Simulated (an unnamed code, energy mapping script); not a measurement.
## CrTe in the NiAs structure: J from the energies of magnetic orders

Aim: the exchange couplings of CrTe in the NiAs structure from the energies of a few collinear orders, and the ordering temperature that they give.

Calculated with the unnamed code; PBE0; plane waves, collinear spin, no spin–orbit coupling.

Report form: the programs' logs are mostly left out.

## 1. Set-up

Symmetry: P6_3/mmc, No. 194, hexagonal system. Conventional cell: a = 4.211 Å, b = 4.211 Å, c = 6.458 Å, α = 90.00°, β = 90.00°, γ = 120.00°. Nearest to Cr lie 6 Te at 2.92 Å and 2 Cr at 3.23 Å. Nearest to Te lie 6 Cr at 2.92 Å. NiAs prototype, lattice guessed from radii. Farther neighbours and most contacts between anions are not listed.

This cell was built for the study (NiAs prototype, lattice guessed from radii), not taken from an experiment; the compound need not form in this structure.

The cell was relaxed beforehand in the unnamed code under PBE with U = 2.8 eV on Cr d, ortho-atomic projectors, from parallel moments.

A hybrid functional removes part of the self-interaction of all shells with no element-specific parameter, at many times the cost.

## 2. Run 1 (parallel; cell A, 4 atoms)

Each cell gets its own parallel run on the same mesh, so that most of the mesh error cancels in the differences.

input.yaml

```yaml
crystal:
  lattice:
    - [4.210589766, 2.9552e-05, 0.0]
    - [-2.105320476, 3.646462927, 0.0]
    - [0.0, 0.0, 6.457606841]
  atoms:
    - { symbol: Cr, position: [0.0, 0.0, 0.0], spin: 3.0 }
    - { symbol: Cr, position: [0.0, 0.0, 0.5], spin: 3.0 }
    - { symbol: Te, position: [0.333333333, 0.666666667, 0.25] }
    - { symbol: Te, position: [0.666666667, 0.333333333, 0.75] }
magnetization:
  spin_polarized: true
kpoints:
  mp_grid: { grid: [5, 5, 3] }
hamiltonian:
  xc: pbe0
scf:
  occupations: { method: fermi_dirac, width: 0.05 }
output:
  eigenvalues: true
```

Command:

```bash
$ dft run input.yaml --threads 4 --pin off --max-ram 8192MiB --backend cpu --events-out ev --progress --plain --runs-dir out
```

Run time: 61 s. Hardware: 4 threads of Arm Neoverse V1, shared host; peak memory 1.6 GiB; 3.7 min of CPU time.

Spin moment in the sphere by atom:

| atom | spin moment in the sphere (μB) |
| --- | --- |
| Cr1 | 3.99 |
| Cr2 | 3.99 |
| Te3 | -0.25 |
| Te4 | -0.25 |

The run ends ferromagnetic.

## 3. Order 2: compensated +−, cell A of 4 atoms

This order reverses 2 of the 2 neighbours at 3.23 Å and 0 of the 6 neighbours at 4.21 Å, counted for an average magnetic atom.

input.yaml: that of step 2 with these lines changed.

```diff
@@ -7,3 +7,3 @@
     - { symbol: Cr, position: [0.0, 0.0, 0.0], spin: 3.0 }
-    - { symbol: Cr, position: [0.0, 0.0, 0.5], spin: 3.0 }
+    - { symbol: Cr, position: [0.0, 0.0, 0.5], spin: -3.0 }
     - { symbol: Te, position: [0.333333333, 0.666666667, 0.25] }
```

It took 69 s on 4 threads; peak memory 1.7 GiB.

Spin moment in the sphere by atom:

| atom | spin moment in the sphere (μB) |
| --- | --- |
| Cr1 | 3.93 |
| Cr2 | -3.93 |
| Te3 | 0.00 |
| Te4 | 0.00 |

The run ends antiferromagnetic, 327.31 meV a magnetic atom above the parallel order of its cell (energies taken at zero occupation width, not the printed F).

## 4. Run 3 (parallel; cell B, 8 atoms)

The parallel order again, as the reference for this cell.

input.yaml

```yaml
crystal:
  lattice:
    - [-4.210589766, -2.9552e-05, 0.0]
    - [0.0, 0.0, -6.457606841]
    - [5.1186e-05, -7.292955406, 0.0]
  atoms:
    - { symbol: Cr, position: [0.5, 0.0, 0.5], spin: 3.0 }
    - { symbol: Cr, position: [0.0, 0.0, 0.0], spin: 3.0 }
    - { symbol: Cr, position: [0.5, 0.5, 0.5], spin: 3.0 }
    - { symbol: Cr, position: [0.0, 0.5, 0.0], spin: 3.0 }
    - { symbol: Te, position: [0.500000001, 0.75, 0.166666666] }
    - { symbol: Te, position: [0.0, 0.75, 0.666666666] }
    - { symbol: Te, position: [0.0, 0.25, 0.333333334] }
    - { symbol: Te, position: [0.499999999, 0.25, 0.833333334] }
magnetization:
  spin_polarized: true
kpoints:
  mp_grid: { grid: [4, 3, 3] }
hamiltonian:
  xc: pbe0
scf:
  occupations: { method: fermi_dirac, width: 0.05 }
output:
  eigenvalues: true
```

It took 5 min on 4 threads; peak memory 3.6 GiB.

The run ends ferromagnetic. For each magnetic atom its energy differs from the parallel run of the first cell by 9.38 meV, an error that one common reference would have brought in.

## 5. Run 4 (compensated +−−+; cell B, 8 atoms)

This order reverses 2 of the 2 neighbours at 3.23 Å and 4 of the 6 neighbours at 4.21 Å, counted for an average magnetic atom.

input.yaml: that of step 4 with these lines changed.

```diff
@@ -7,4 +7,4 @@
     - { symbol: Cr, position: [0.5, 0.0, 0.5], spin: 3.0 }
-    - { symbol: Cr, position: [0.0, 0.0, 0.0], spin: 3.0 }
-    - { symbol: Cr, position: [0.5, 0.5, 0.5], spin: 3.0 }
+    - { symbol: Cr, position: [0.0, 0.0, 0.0], spin: -3.0 }
+    - { symbol: Cr, position: [0.5, 0.5, 0.5], spin: -3.0 }
     - { symbol: Cr, position: [0.0, 0.5, 0.0], spin: 3.0 }
```

The job ended after 17 min (4 threads; peak memory 3.6 GiB; 63 min of CPU time).

The run ends antiferromagnetic, 59.78 meV a magnetic atom above the parallel order of its cell.

## 6. The fit

Each energy difference is a sum of couplings weighted by the pairs that the order reverses. A few near shells are fitted to the differences by least squares. Energies are those extrapolated to zero occupation width, not the free energies F.

Energies from the parallel order of the same cell:

| order | atoms | energy (meV a magnetic atom) | moments (μB) | moments kept as typed | opposed neighbours at 3.23, 4.21 Å |
| --- | --- | --- | --- | --- | --- |
| parallel in cell A | 4 | 0.00 | 3.99 | yes | 0, 0 |
| compensated +− in cell A | 4 | 327.31 | 3.93 | yes | 2, 0 |
| parallel in cell B | 8 | 0.00 | 3.99 | yes | 0, 0 |
| compensated +−−+ in cell B | 8 | 59.78 | 3.83 | yes | 2, 4 |

Couplings from the energies, with E = −Σ J e·e over ordered pairs:

| pair | distance (Å) | neighbours | J (meV) |
| --- | --- | --- | --- |
| Cr–Cr | 3.23 | 2 | 81.8 |
| Cr–Cr | 4.21 | 6 | -33.4 |

These orders cannot tell some unfitted shells from fitted ones: the value at 3.23 Å holds J(3.23) + 6 J(5.31) and the value at 4.21 Å holds J(4.21) − 2 J(5.31); other unfitted shells add to the values wholly or in part. No temperature is drawn.

Limits of this fit: some orders are gapless and others have a gap; open shells started apart.

## 7. Against another level

The first set of orders, under PBE+U (3.5 eV), took 3.4 min of CPU time summed over its finished orders (seed run apart), these 89 min.

| quantity | this set | first set |
| --- | --- | --- |
| J at 3.23 Å, meV | 81.8 | 73.8 |
| J at 4.21 Å, meV | -33.4 | -19.8 |

The coupling that led in the first set goes from 73.8 to 81.8 meV.

## 8. What came out

```json
{
 "lowest order tried": "parallel",
 "largest fitted value (a combination of shells), Cr–Cr at 3.23 Å": "81.8 meV"
}
```

What this shows: Of the orders tried, CrTe in the NiAs structure prefers parallel moments under PBE0. Orders that were not tried, spirals among them, may lie lower. The coupling at 3.23 Å is 1.1 times that of the first set, at 26 times the CPU time. The largest fitted value is 82 meV, at 3.23 Å. It is a combination of shells that these orders cannot split, so neither its size nor its sign can be laid on that pair alone. The orders also reverse pairs at 5.31 Å, which are not fitted, so the fitted values hold their part too. No fitted order reverses the pairs at 6.46 Å, so their coupling is unknown and is set to zero in the model. 2 energy differences fix 2 couplings with none to spare, so the fit tests nothing. In the fitted orders moments change by up to 3.8 % against the parallel run of the same cell, so their size stays put. With a near shell that the orders cannot separate, no temperature is given. The fit is in doubt: some orders are gapless and others have a gap and open shells started apart. The couplings are then rough, the small ones most of all. The cell was built from a prototype and relaxed; a distortion that needs a larger cell, or another structure that the compound may prefer, is not captured.

[Logs and program files are shortened in this print: banners, set-up blocks, solver, clock and traceback lines can be left out without a mark of their own.]

[Logs are printed without paths, hosts, clocks, repeated set-up lines and the standing remarks that a program may print on its own settings, such as how far it seeks lower states.]

[Hosts, paths, dates, database ids (printed as entryN), source tags and the programs' standing remarks are cut or masked in the printed files.]

[Where a cell is said to come from a database of computed structures, the database is the Materials Project.]
